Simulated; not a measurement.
# A ladder of settings on Ge(100) slab, H on both faces (72 atoms)

Aim: see how far forces, energy and gap of Ge(100) slab, H on both faces (72 atoms) move when the settings change, and what each change costs. A setting counts as converged where the r.m.s. difference of forces stays under 1 % of the r.m.s. force.

Calculated with an electronic-structure code; Kohn-Sham DFT, PBE, PAW (set soft_2), plane waves.

## (1) Starting point

The cell holds 72 atoms: 36 Ge and 36 H. Cell: a = 12.002 Å, b = 12.002 Å, c = 18.010 Å, α = 90.0°, β = 90.0°, γ = 90.0°. It derives from Ge (diamond-structure). Diamond-structure Ge (a = 5.658 Å), (100) slab of 4 atomic planes, 3 x 3 surface cells, H on the broken bonds of both faces, 12 Å of vacuum; displaced by a Gaussian of 0.02 Å. Regions: slab, 36 atoms (36 Ge); hydrogen, 36 atoms (36 H). Vacuum lies along c.

Limits known from the start: The Brillouin zone is sampled at Γ only, in a cell whose shortest periodic width is 12 Å.

## (2) Plane-wave single point

The first run fixes the reference, at a cutoff of 420 eV.

input.yaml reads:

```yaml
crystal:
  lattice:
    - [12.00243, 0.0, 0.0]
    - [0.0, 12.00243, 0.0]
    - [0.0, 0.0, 18.01019]
  atoms:
    - { symbol: Ge, position: [0.16692, 0.16853, 0.38065] }
    - { symbol: Ge, position: [0.0018, 0.16986, 0.46031] }
    - { symbol: Ge, position: [0.00106, 0.33303, 0.53834] }
    - { symbol: Ge, position: [0.17074, 0.0, 0.61762] }
    - { symbol: Ge, position: [0.16501, 0.49986, 0.38202] }
    - { symbol: Ge, position: [0.00286, 0.50231, 0.46208] }
    - { symbol: Ge, position: [0.00474, 0.66627, 0.53978] }
    - { symbol: Ge, position: [0.16586, 0.33149, 0.61781] }
    - { symbol: Ge, position: [0.16799, 0.83135, 0.38165] }
    - { symbol: Ge, position: [0.99997, 0.83474, 0.4617] }
    - { symbol: Ge, position: [0.00092, 0.0008, 0.5391] }
    - { symbol: Ge, position: [0.17053, 0.66861, 0.61721] }
    - { symbol: Ge, position: [0.50186, 0.16598, 0.38126] }
    - { symbol: Ge, position: [0.33812, 0.16784, 0.46213] }
    - { symbol: Ge, position: [0.33548, 0.33325, 0.53895] }
    - { symbol: Ge, position: [0.50042, 0.00111, 0.61614] }
    - { symbol: Ge, position: [0.50287, 0.49994, 0.38141] }
    - { symbol: Ge, position: [0.33492, 0.50243, 0.46304] }
    - { symbol: Ge, position: [0.33488, 0.66848, 0.53767] }
    - { symbol: Ge, position: [0.49939, 0.33275, 0.61851] }
    - { symbol: Ge, position: [0.50085, 0.83399, 0.38213] }
    - { symbol: Ge, position: [0.33375, 0.83551, 0.46107] }
    - { symbol: Ge, position: [0.334, 0.99975, 0.53852] }
    - { symbol: Ge, position: [0.50286, 0.66472, 0.61808] }
    - { symbol: Ge, position: [0.83466, 0.16928, 0.3833] }
    - { symbol: Ge, position: [0.66976, 0.16611, 0.46086] }
    - { symbol: Ge, position: [0.67015, 0.33562, 0.53816] }
    - { symbol: Ge, position: [0.83169, 0.99971, 0.61832] }
    - { symbol: Ge, position: [0.83725, 0.49799, 0.38117] }
    - { symbol: Ge, position: [0.6675, 0.49706, 0.46095] }
    - { symbol: Ge, position: [0.66782, 0.66702, 0.53878] }
    - { symbol: Ge, position: [0.83543, 0.33274, 0.61741] }
    - { symbol: Ge, position: [0.83452, 0.83348, 0.38332] }
    - { symbol: Ge, position: [0.66953, 0.83287, 0.46036] }
    - { symbol: Ge, position: [0.6694, 0.99849, 0.53873] }
    - { symbol: Ge, position: [0.83506, 0.66925, 0.61819] }
    - { symbol: H, position: [0.1667, 0.06091, 0.33401] }
    - { symbol: H, position: [0.1698, 0.27117, 0.33402] }
    - { symbol: H, position: [0.16671, 0.8957, 0.66871] }
    - { symbol: H, position: [0.16798, 0.10311, 0.66696] }
    - { symbol: H, position: [0.1719, 0.39712, 0.33211] }
    - { symbol: H, position: [0.16713, 0.60335, 0.33278] }
    - { symbol: H, position: [0.16934, 0.43682, 0.66534] }
    - { symbol: H, position: [0.16583, 0.23291, 0.66664] }
    - { symbol: H, position: [0.1687, 0.93712, 0.33388] }
    - { symbol: H, position: [0.16976, 0.72862, 0.33421] }
    - { symbol: H, position: [0.16814, 0.7686, 0.66981] }
    - { symbol: H, position: [0.16984, 0.55995, 0.66593] }
    - { symbol: H, position: [0.50466, 0.26855, 0.33299] }
    - { symbol: H, position: [0.50295, 0.06054, 0.33179] }
    - { symbol: H, position: [0.5037, 0.10466, 0.66748] }
    - { symbol: H, position: [0.50153, 0.89896, 0.66742] }
    - { symbol: H, position: [0.50081, 0.6044, 0.33398] }
    - { symbol: H, position: [0.50438, 0.39354, 0.33395] }
    - { symbol: H, position: [0.49916, 0.23042, 0.66877] }
    - { symbol: H, position: [0.50106, 0.43772, 0.66884] }
    - { symbol: H, position: [0.50036, 0.93549, 0.33407] }
    - { symbol: H, position: [0.49972, 0.73197, 0.33277] }
    - { symbol: H, position: [0.50399, 0.56286, 0.66937] }
    - { symbol: H, position: [0.50214, 0.77024, 0.66998] }
    - { symbol: H, position: [0.83686, 0.27225, 0.33195] }
    - { symbol: H, position: [0.83382, 0.06047, 0.33355] }
    - { symbol: H, position: [0.83378, 0.89482, 0.66665] }
    - { symbol: H, position: [0.83495, 0.10154, 0.66649] }
    - { symbol: H, position: [0.83835, 0.60418, 0.33255] }
    - { symbol: H, position: [0.83372, 0.39363, 0.33218] }
    - { symbol: H, position: [0.83541, 0.4398, 0.66829] }
    - { symbol: H, position: [0.83729, 0.22638, 0.66918] }
    - { symbol: H, position: [0.83645, 0.72824, 0.33715] }
    - { symbol: H, position: [0.83402, 0.93544, 0.33185] }
    - { symbol: H, position: [0.83369, 0.56288, 0.66943] }
    - { symbol: H, position: [0.83465, 0.77053, 0.66685] }
kpoints:
  mp_grid: { grid: [1, 1, 1] }
hamiltonian:
  xc: pbe
scf:
  occupations: { method: fixed }
output:
  forces: true
  populations: true
  dos:
    method: { smearing: { sigma: 0.1 } }
    de: 0.1
    projected:
      site_lists:
        Ge: [Ge]
        H: [H]
        slab: [0, 1, 2, 3, 4, 5, 6, 7, 8, 9, 10, 11, 12, 13, 14, 15, 16, 17, 18, 19, 20, 21, 22, 23, 24, 25, 26, 27, 28, 29, 30, 31, 32, 33, 34, 35]
        hydrogen: [36, 37, 38, 39, 40, 41, 42, 43, 44, 45, 46, 47, 48, 49, 50, 51, 52, 53, 54, 55, 56, 57, 58, 59, 60, 61, 62, 63, 64, 65, 66, 67, 68, 69, 70, 71]
  eigenvalues: true
  write_density: true
  write_potential: true
  volumetric_format: npy
  elf: true
```

On the command line:

```console
$ dft run input.yaml --threads 4 --pin off --max-ram 8192MiB --backend cpu --events-out ev --progress --plain --runs-dir out
```

Numbers of over 12 decimals in the logs are rounded to 6 here.

Log:

```text
Engine: dft, aarch64-unknown-linux-gnu
Pseudopotentials: kind: paw
Pseudopotential: Ge, paw, valence charge 14, recommended cutoff 420 eV (normal), Ge.paw
Pseudopotential: H, paw, valence charge 1, recommended cutoff 420 eV (normal), H.paw
[... 5 lines on functional and potentials left out ...]
Crystal: 72 atoms, lattice volume = 2594.518 Å³
Basis set: ecut = 420 eV, 50653 PW (Γ), exchange–correlation on 162×162×250 points (8 copies of the dense FFT grid, shifted against one another)
Bands: 342, of which v1, the nominal top of the filled ones, is band 270 counted from 1 (269 counted from 0)
Symmetry: 1 space group operations
Space group: P1 (ITA 1), of the structure as read, at distance tolerance 1.4e-4 Å
k-points: 1
[... 5 lines on functional and potentials left out ...]
Initial density: superposition of atomic densities (neutral atoms: chi_scale 0, normalization atom), corrected by the library's trained network
Initial wavefunctions: pseudopotential atomic-orbital guess
Functional: x = pbe(κ = 0.804, μ = 0.219515), c = pbe(β = 0.066725)
SCF iter   1: F=—  HF=-155174.147382 eV  |F-HF|=—  |Δ(HF+E_count)|=         —  Δρ=2.05e-3  dr2=2.35e-1  ethr=1.77e-3  ⟨swp⟩=5.0  Hψ=1069  notcnv=0  defer=66
preconditioner: auto → Resta (q_TF=auto, 2.100 Å⁻¹)  ε∞=1.6  [insulator: Δε(μ)=1.713 eV  Ē_g=21.868 eV  n_scr=380 (ndim 8)  ℏωp=16.9 eV  f_vac=0.575  ε∞_Penn≈1.6  vacuum switching on, ρ_ref=3.5e-2 e/Å³]
SCF iter   2: F=—  HF=-155174.119599 eV  |F-HF|=—  |Δ(HF+E_count)|=   2.78e-2  Δρ=1.26e-3  dr2=5.45e-2  ethr=4.35e-5  ⟨swp⟩=4.0  Hψ=720  notcnv=0  defer=70
SCF iter   3: F=—  HF=-155174.117439 eV  |F-HF|=—  |Δ(HF+E_count)|=   2.16e-3  Δρ=6.02e-4  dr2=1.16e-2  ethr=1.01e-5  ⟨swp⟩=4.0  Hψ=551  notcnv=0  defer=70
SCF iter   4: F=—  HF=-155174.118890 eV  |F-HF|=—  |Δ(HF+E_count)|=   1.45e-3  Δρ=2.35e-4  dr2=3.31e-3  ethr=2.16e-6  ⟨swp⟩=2.0  Hψ=331  notcnv=0  defer=70
SCF iter   5: F=—  HF=-155174.118875 eV  |F-HF|=—  |Δ(HF+E_count)|=   1.56e-5  Δρ=8.20e-5  dr2=1.84e-4  ethr=6.12e-7  ⟨swp⟩=2.0  Hψ=355  notcnv=0  defer=69
SCF iter   6: F=—  HF=-155174.118921 eV  |F-HF|=—  |Δ(HF+E_count)|=   4.61e-5  Δρ=2.99e-5  dr2=3.60e-5  ethr=3.40e-8  ⟨swp⟩=2.0  Hψ=485  notcnv=0  defer=65
SCF iter   7: F=—  HF=-155174.119307 eV  |F-HF|=—  |Δ(HF+E_count)|=   3.86e-4  Δρ=1.10e-5  dr2=3.78e-6  ethr=6.67e-9  ⟨swp⟩=2.0  Hψ=401  notcnv=0  defer=65
SCF iter   8: F=—  HF=-155174.119309 eV  |F-HF|=—  |Δ(HF+E_count)|=   1.57e-6  Δρ=4.98e-6  dr2=1.28e-6  ethr=6.99e-10  ⟨swp⟩=2.0  Hψ=471  notcnv=0  defer=65
SCF iter   9: F=-155174.119309 eV  HF=-155174.119309 eV  |F-HF|=3.42e-8  |Δ(HF+E_count)|=   5.64e-7  Δρ=1.42e-6  dr2=3.78e-8  ethr=1.85e-11  ⟨swp⟩=22.0  Hψ=2925  notcnv=0
SCF 1 converged in 9 iterations: F = -155174.119309 eV  dr2 = 3.78e-8
  greatest PAW one-centre occupation: 0.998 electrons in one spin orbital (limit 2), on the Ge atom at site 7 (counted from 0), in its partial waves of l = 2
WARN: The output density's exchange-correlation potential varies sharply where the density is thin. Do not read a vacuum level from v_tot or v_xc, or from such a field of the output density. On a cell that repeats whose density bears no net charge and no dipole along the vacuum's axis use v_es (v_loc + v_h of the components); [...]
SCF converged after 9 iterations
Free energy (F): -155174.119309 eV
Harris-Foulkes:  -155174.119309 eV  (|F-HF|=3.42e-8)
Internal energy: -155174.119309 eV  (E = F + TS)
E sigma→0 (E₀):  -155174.119309 eV
Fermi energy:    -0.538061 eV
--- Per-component energies (eV) ---
  E_band       = -9718.211363
  E_kinetic    = 4514.790106
  E_local      = -334899.177953  (includes V_loc(G=0)·N_el)
  E_nonlocal   = 15164.137401
  E_hartree    = 159800.928819
  E_xc         = -3038.669328
  E_vxc        = -2736.809945  (∫ρ·V_xc dr)
  E_paw        = -72774.462786  (= ΣΔE_a)
  E_vpaw       = -11362.950847  (= ΣTr[D̂ρ^β])
  E_aug_tail   = -0.033165  (compensation charges beyond the density's cutoff)
  E_ewald      = 76058.367597
  E_smearing   = -0.000000  (= −TS)
  E_closure    = -0.000000  (closes the sum)
  Σ components = -155174.119309   (vs F -155174.119309, Δ=0.00e0)
--- Forces (eV/Å), atoms counted from 1 ---
  atom   1  Ge     0.42550916    -0.69657774     0.98668247
  atom   2  Ge     0.00305049    -0.41727978    -0.17055163
  atom   3  Ge     0.04744967     0.29418818     0.31775056
  atom   4  Ge    -0.48978547    -0.29673354    -0.10601016
  atom   5  Ge     0.61127502     0.03417577     0.50091046
  atom   6  Ge    -0.29210042    -0.41494091    -0.32685697
  atom   7  Ge    -0.40215729     0.41251062     0.26695176
  atom   8  Ge     0.25736579     0.76441576    -1.01730187
  atom   9  Ge    -0.18195208     0.58350131     0.76262630
  atom  10  Ge     0.29461405    -0.17900023    -0.24553468
  atom  11  Ge     0.04621994     0.22280883     0.31777372
  atom  12  Ge     0.01356513    -0.62044641     0.16329943
  atom  13  Ge     0.25601924    -0.54041280     0.52293706
  atom  14  Ge    -0.55008817    -0.13813790    -0.66531726
[...]
atom  71  H     -0.00046411     0.68305866    -0.25154482
  atom  72  H      0.02288371     0.20455553     0.39040404
  max |Σ_I F_I| component: 2.62e-6 eV/Å
--- Band table (eV) ---
  k-point 0: bands = ["-24.5727", "-24.5515", "-24.5471", "-24.5302", [... 326 levels ...], "5.1278", "5.1381", "5.2339", "5.2449", "5.3564", "5.3886", "5.4323", "5.4515", "6.0805", "6.1021", "6.1335", "6.1401"]
--- Löwdin populations: 72 sites ---
  site symbol       q [e]
     0     Ge     13.8294
     1     Ge     13.9991
     2     Ge     13.9984
[...]
71      H      1.0380
  spilling = 0.003104 (of n_electrons = 540.000000)
```

Run time: 35 s. Hardware: 4 threads of Arm Neoverse V2, shared host; peak memory 2.6 GiB; 2.2 min of CPU time.

In the SCF lines HF is the Harris–Foulkes energy and dr2 the Hartree energy of the density residual, in eV; the loop may stop once dr2 is under the threshold and the program's other checks hold. Hψ counts applications of the Hamiltonian.

The program notes that the exchange-correlation potential is rough where the density is thin.

Read from the output:

- free energy: -155174.1193 eV
- free energy per atom: -2155.1961 eV/atom
- SCF cycles: 9
- r.m.s. force component: 0.3544 eV/Å
- longest force: 1.298 eV/Å
- Fermi energy: -0.5381 eV
- gap (highest filled to lowest empty level): 1.691 eV
- potential in mid-vacuum, over the Fermi level: 4.729 eV
- potential 4.5 Å over the upper face: 4.736 eV
- potential 4.5 Å under the lower face: 4.72 eV
- spilling of the projection: 0.003104

The r.m.s. force component of 0.35 eV/Å sets the scale for the differences below.

## (3) Isolated slab (cell lengthened by the program)

Periodic images along the normal couple through the vacuum; this run cuts them off.

input.yaml, as its differences from that of step 2:

```diff
@@ -7,2 +7,3 @@
     [... the 72 atom lines of step 2 ...]
+  periodic: [true, true, false]
 kpoints:
@@ -29,2 +30 @@
   volumetric_format: npy
-  elf: true
```

Log:

```text
Warning: crystal.periodic: the lattice vector that does not repeat stood 0.000° off the slab's normal, 18.010 Å along it as the deck builds it. The run solves the slab on a vector along the normal, 35.982 Å long, with every atom where it was (on the deck's vector they left 11.92 Å outside them, and the widest stretch free of ions among them is 1.39 Å). [...]
crystal.periodic: the lattice vector that does not repeat stood 0.000° off the slab's normal, 18.010 Å along it as the deck builds it. The run solves the slab on a vector along the normal, 35.982 Å long, with every atom where it was (on the deck's vector they left 11.92 Å outside them, [...]
[...]
Crystal: 72 atoms, lattice volume = 5183.468 Å³
Basis set: ecut = 420 eV, 101305 PW (Γ), exchange–correlation on 162×162×486 points (8 copies of the dense FFT grid, shifted against one another)
Bands: 342, of which v1, the nominal top of the filled ones, is band 270 counted from 1 (269 counted from 0)
Symmetry: 1 space group operations
[...]
k-points: 1
[...]
SCF iter   1: F=—  HF=-155174.130693 eV  |F-HF|=—  |Δ(HF+E_count)|=         —  Δρ=1.40e-3  dr2=2.29e-1  ethr=1.77e-3  ⟨swp⟩=7.0  Hψ=1155  notcnv=0  defer=66
[...]
SCF iter   9: F=—  HF=-155174.119726 eV  |F-HF|=—  |Δ(HF+E_count)|=   1.72e-6  Δρ=2.00e-6  dr2=2.53e-7  ethr=2.96e-10  ⟨swp⟩=3.0  Hψ=371  notcnv=0  defer=70
SCF iter  10: F=-155174.119727 eV  HF=-155174.119727 eV  |F-HF|=4.76e-8  |Δ(HF+E_count)|=   2.68e-7  Δρ=6.85e-7  dr2=3.88e-8  ethr=1.85e-11  ⟨swp⟩=26.0  Hψ=3806  notcnv=0
SCF 1 converged in 10 iterations: F = -155174.119727 eV  dr2 = 3.88e-8
[...]
SCF converged after 10 iterations
Free energy (F): -155174.119727 eV
[...]
Internal energy: -155174.119727 eV  (E = F + TS)
E sigma→0 (E₀):  -155174.119727 eV
Fermi energy:    -4.727790 eV
[...]
Σ components = -155174.119727   (vs F -155174.119727, Δ=0.00e0)
--- Forces (eV/Å), atoms counted from 1 ---
  atom   1  Ge     0.42545933    -0.69651525     0.98786634
  atom   2  Ge     0.00307219    -0.41728461    -0.17040551
  atom   3  Ge     0.04744445     0.29417248     0.31783826
  atom   4  Ge    -0.48980216    -0.29672315    -0.10480958
[...]
atom  72  H      0.02287820     0.20442790     0.38978355
  max |Σ_I F_I| component: 3.33e-5 eV/Å
--- Band table (eV) ---
[...]
° read free of the cell's end (the report's vacuum.weakly_bound_levels)
--- Löwdin populations: 72 sites ---
  site symbol       q [e]
     0     Ge     13.8296
     1     Ge     13.9991
     2     Ge     13.9985
[...]
71      H      1.0379
  spilling = 0.003104 (of n_electrons = 540.000000)
```

It took 78 s on 4 threads; peak memory 4.8 GiB.

The program notes that it set the height of the cell itself.

Forces differ from the reference by 0.44 meV/Å r.m.s., 0.12 % of their size. It took 78 s and 10 cycles; the reference's time can't be set against it, since the two runs asked for unlike analyses.

Read from the output:

```
free energy                                      : -155174.1197 eV
free energy per atom                             : -2155.1961 eV/atom
SCF cycles                                       : 10
r.m.s. force component                           : 0.3545 eV/Å
longest force                                    : 1.297 eV/Å
Fermi energy                                     : -4.728 eV
gap (highest filled to lowest empty level) : 1.69 eV
potential 4.5 Å over the upper face              : 4.763 eV
potential 4.5 Å under the lower face             : 4.692 eV
spilling of the projection                       : 0.003104
```

Length of the force by element:

| element | coordination | atoms | mean length of the force (eV/Å) | spread | least | most |
| --- | --- | --- | --- | --- | --- | --- |
| Ge | all | 36 | 0.665 | 0.274 | 0.227 | 1.30 |
| H | all | 36 | 0.436 | 0.214 | 0.173 | 0.915 |

Löwdin charges by element (they lack the spilled electrons, 0.023 e an atom on average):

| element | coordination | atoms | mean charge (e) | spread | least | most |
| --- | --- | --- | --- | --- | --- | --- |
| Ge | all | 36 | 0.0851 | 0.0831 | -0.0022 | 0.177 |
| H | all | 36 | -0.0385 | 0.0019 | -0.0433 | -0.0347 |

By region:

| region | atoms | mean length of the force (eV/Å) |
| --- | --- | --- |
| slab | 36 | 0.666 |
| hydrogen | 36 | 0.437 |

States in the cell by windows of 1 eV, zero at the Fermi level; the larger projections on atomic orbitals stand beside the total:

| from (eV) | to (eV) | total | slab | Ge p | Ge s | H s | hydrogen |
| --- | --- | --- | --- | --- | --- | --- | --- |
| -18 | -12 | 0.0 | 0.0 | 0.0 | 0.0 | 0.0 | 0.0 |
| -12 | -11 | 2.0 | 1.7 | 0.1 | 1.6 | 0.2 | 0.2 |
| -11 | -10 | 10.4 | 9.0 | 1.7 | 7.3 | 1.3 | 1.3 |
| -10 | -9 | 21.6 | 17.7 | 3.7 | 13.9 | 3.8 | 3.8 |
| -9 | -8 | 9.1 | 6.8 | 1.8 | 5.0 | 2.3 | 2.3 |
| -8 | -7 | 10.9 | 8.4 | 2.7 | 5.7 | 2.3 | 2.3 |
| -7 | -6 | 12.0 | 9.7 | 4.7 | 5.1 | 2.1 | 2.1 |
| -6 | -5 | 7.7 | 5.7 | 3.2 | 2.5 | 1.8 | 1.8 |
| -5 | -4 | 25.8 | 14.2 | 11.5 | 2.7 | 11.2 | 11.2 |
| -4 | -3 | 7.4 | 6.5 | 6.3 | 0.1 | 0.9 | 0.9 |
| -3 | -2 | 21.7 | 18.4 | 17.8 | 0.5 | 3.1 | 3.1 |
| -2 | -1 | 33.7 | 27.0 | 26.4 | 0.5 | 6.5 | 6.5 |
| -1 | 0 | 16.8 | 14.9 | 14.9 | 0.0 | 1.7 | 1.7 |
| 0 | 1 | 1.0 | 1.0 | 1.0 | 0.0 | 0.0 | 0.0 |
| 1 | 2 | 10.1 | 8.9 | 4.3 | 4.6 | 0.7 | 0.7 |
| 2 | 3 | 22.8 | 19.0 | 13.2 | 5.7 | 2.1 | 2.1 |
| 3 | 4 | 22.0 | 15.5 | 12.9 | 2.6 | 3.0 | 3.0 |
| 4 | 5 | 39.6 | 20.7 | 16.7 | 3.9 | 5.0 | 5.0 |

With fixed occupations the program's Fermi level is the highest filled level; weight inside the gap is the broadening of levels at its edges.

Between -25 and -18 eV lie 360 more states.

The levels nearest the highest filled one (over half full), pooled over k-points and spins:

| level less the highest filled one (eV) | occupation |
| --- | --- |
| -0.523 | 2 |
| -0.466 | 2 |
| -0.252 | 2 |
| -0.113 | 2 |
| -0.0913 | 2 |
| 0 | 2 |
| 1.69 | 0 |
| 1.87 | 0 |
| 1.89 | 0 |
| 1.91 | 0 |
| 1.95 | 0 |
| 2.05 | 0 |

Planar average of the electrostatic potential energy along the normal, with the Fermi level as zero, after a running mean with a triangular window 4 Å wide at its base:

| height (Å) | potential energy (eV) |
| --- | --- |
| 0.0 | 4.69 |
| 1.0 | 4.69 |
| 2.1 | 4.69 |
| 3.1 | 4.68 |
| 4.1 | 4.40 |
| 5.2 | 2.70 |
| 6.1 | 0.04 |
| 7.1 | -2.42 |
| 8.1 | -3.24 |
| 9.2 | -3.30 |
| 10.2 | -3.08 |
| 11.3 | -1.74 |
| 12.3 | 1.20 |
| 13.3 | 3.81 |
| 14.4 | 4.70 |
| 15.4 | 4.76 |
| 16.4 | 4.76 |
| 17.5 | 4.76 |
| 18.4 | 4.76 |
| 19.4 | 4.76 |
| 20.4 | 4.76 |
| 21.5 | 4.76 |
| 22.5 | 4.76 |
| 23.5 | 4.76 |
| 24.6 | 4.76 |
| 25.6 | 4.76 |
| 26.7 | 4.74 |
| 27.7 | 4.71 |
| 28.7 | 4.69 |
| 29.8 | 4.69 |
| 30.7 | 4.69 |
| 31.7 | 4.69 |
| 32.7 | 4.69 |
| 33.8 | 4.69 |
| 34.8 | 4.69 |
| 35.8 | 4.69 |

[end of part 1 of 3]

[Logs are printed without paths, hosts, clocks, repeated set-up lines and the standing remarks that a program may print on its own settings, such as how far it seeks lower states.]

[Hosts, paths, dates, database ids (printed as entryN), source tags and the programs' standing remarks are cut or masked in the printed files.]
